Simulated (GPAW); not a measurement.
Computed results, one entry a study.

```cif
data_ir8c
_symmetry_space_group_name_H-M 'P 1'
_symmetry_Int_Tables_number 1
_cell_length_a 9.0000
_cell_length_b 9.0000
_cell_length_c 39.2570
_cell_angle_alpha 90.000
_cell_angle_beta 90.000
_cell_angle_gamma 90.000
_cell_volume 3179.82
loop_
_atom_site_label
_atom_site_type_symbol
_atom_site_fract_x
_atom_site_fract_y
_atom_site_fract_z
_atom_site_occupancy
Ir1 Ir 0.50000 0.50000 0.02929 1
Ir2 Ir 0.50000 0.50000 0.08788 1
Ir3 Ir 0.50000 0.50000 0.14647 1
Ir4 Ir 0.50000 0.50000 0.20506 1
Ir5 Ir 0.50000 0.50000 0.26365 1
Ir6 Ir 0.50000 0.50000 0.32224 1
Ir7 Ir 0.50000 0.50000 0.38082 1
Ir8 Ir 0.50000 0.50000 0.43802 1
C9 C 0.50000 0.50000 0.48365 1
C10 C 0.50000 0.50000 0.51635 1
Ir11 Ir 0.50000 0.50000 0.56198 1
Ir12 Ir 0.50000 0.50000 0.61918 1
Ir13 Ir 0.50000 0.50000 0.67776 1
Ir14 Ir 0.50000 0.50000 0.73635 1
Ir15 Ir 0.50000 0.50000 0.79494 1
Ir16 Ir 0.50000 0.50000 0.85353 1
Ir17 Ir 0.50000 0.50000 0.91212 1
Ir18 Ir 0.50000 0.50000 0.97071 1
_calc_subject 'C2 in line between two Ir chains: relaxation, then transmission at several levels'
_calc_method 'GPAW LCAO, PAW setups; Landauer transmission from Green's functions with principal layers (ASE), zero bias (and 2 further levels or steps)'
_calc_program 'GPAW 26.7.0'
_calc_settings_of_one_run 'DZP basis, PBE, grid spacing 0.2 Å, smearing width 0.1 eV, energies (-2, 2, 0.025) eV, broadening 0.0001 eV, 1×1×2 SCF mesh, 10 k-points along the leads, period 11.5 Å, temperature 300 K, bias (0.1, 0.2, 0.5, 1, 1.5, 2) V'
_calc_cost '7 runs, 27 min in all on 1 thread of Arm Neoverse V1, shared host (the runs of this entry)'
_calc_notes 'The leads kept an estimated spacing and the cell its length, so the junction may be under some tension or compression. The geometry comes from the orbital basis, which tends to overbind, and kept the symmetry of the start, so a structure of lower symmetry may lie lower. The run had no spin polarisation, so a magnetic state, which chains and small molecules with open shells often have, wasn’t tested. Spin-orbit coupling is left out, which matters for the heavy atoms here. The currents use the zero-bias T(E) throughout, which holds only while the bias is small against the distance to the nearest feature.'
_calc_conductance '2.18 G₀'
_calc_transmission_at_the_fermi_level_mean_of_the_spins '2.18'
```

[Logs are printed without paths, hosts, clocks, repeated set-up lines and the standing remarks that a program may print on its own settings, such as how far it seeks lower states.]

[Hosts, paths, dates, database ids (printed as entryN), source tags and the programs' standing remarks are cut or masked in the printed files.]
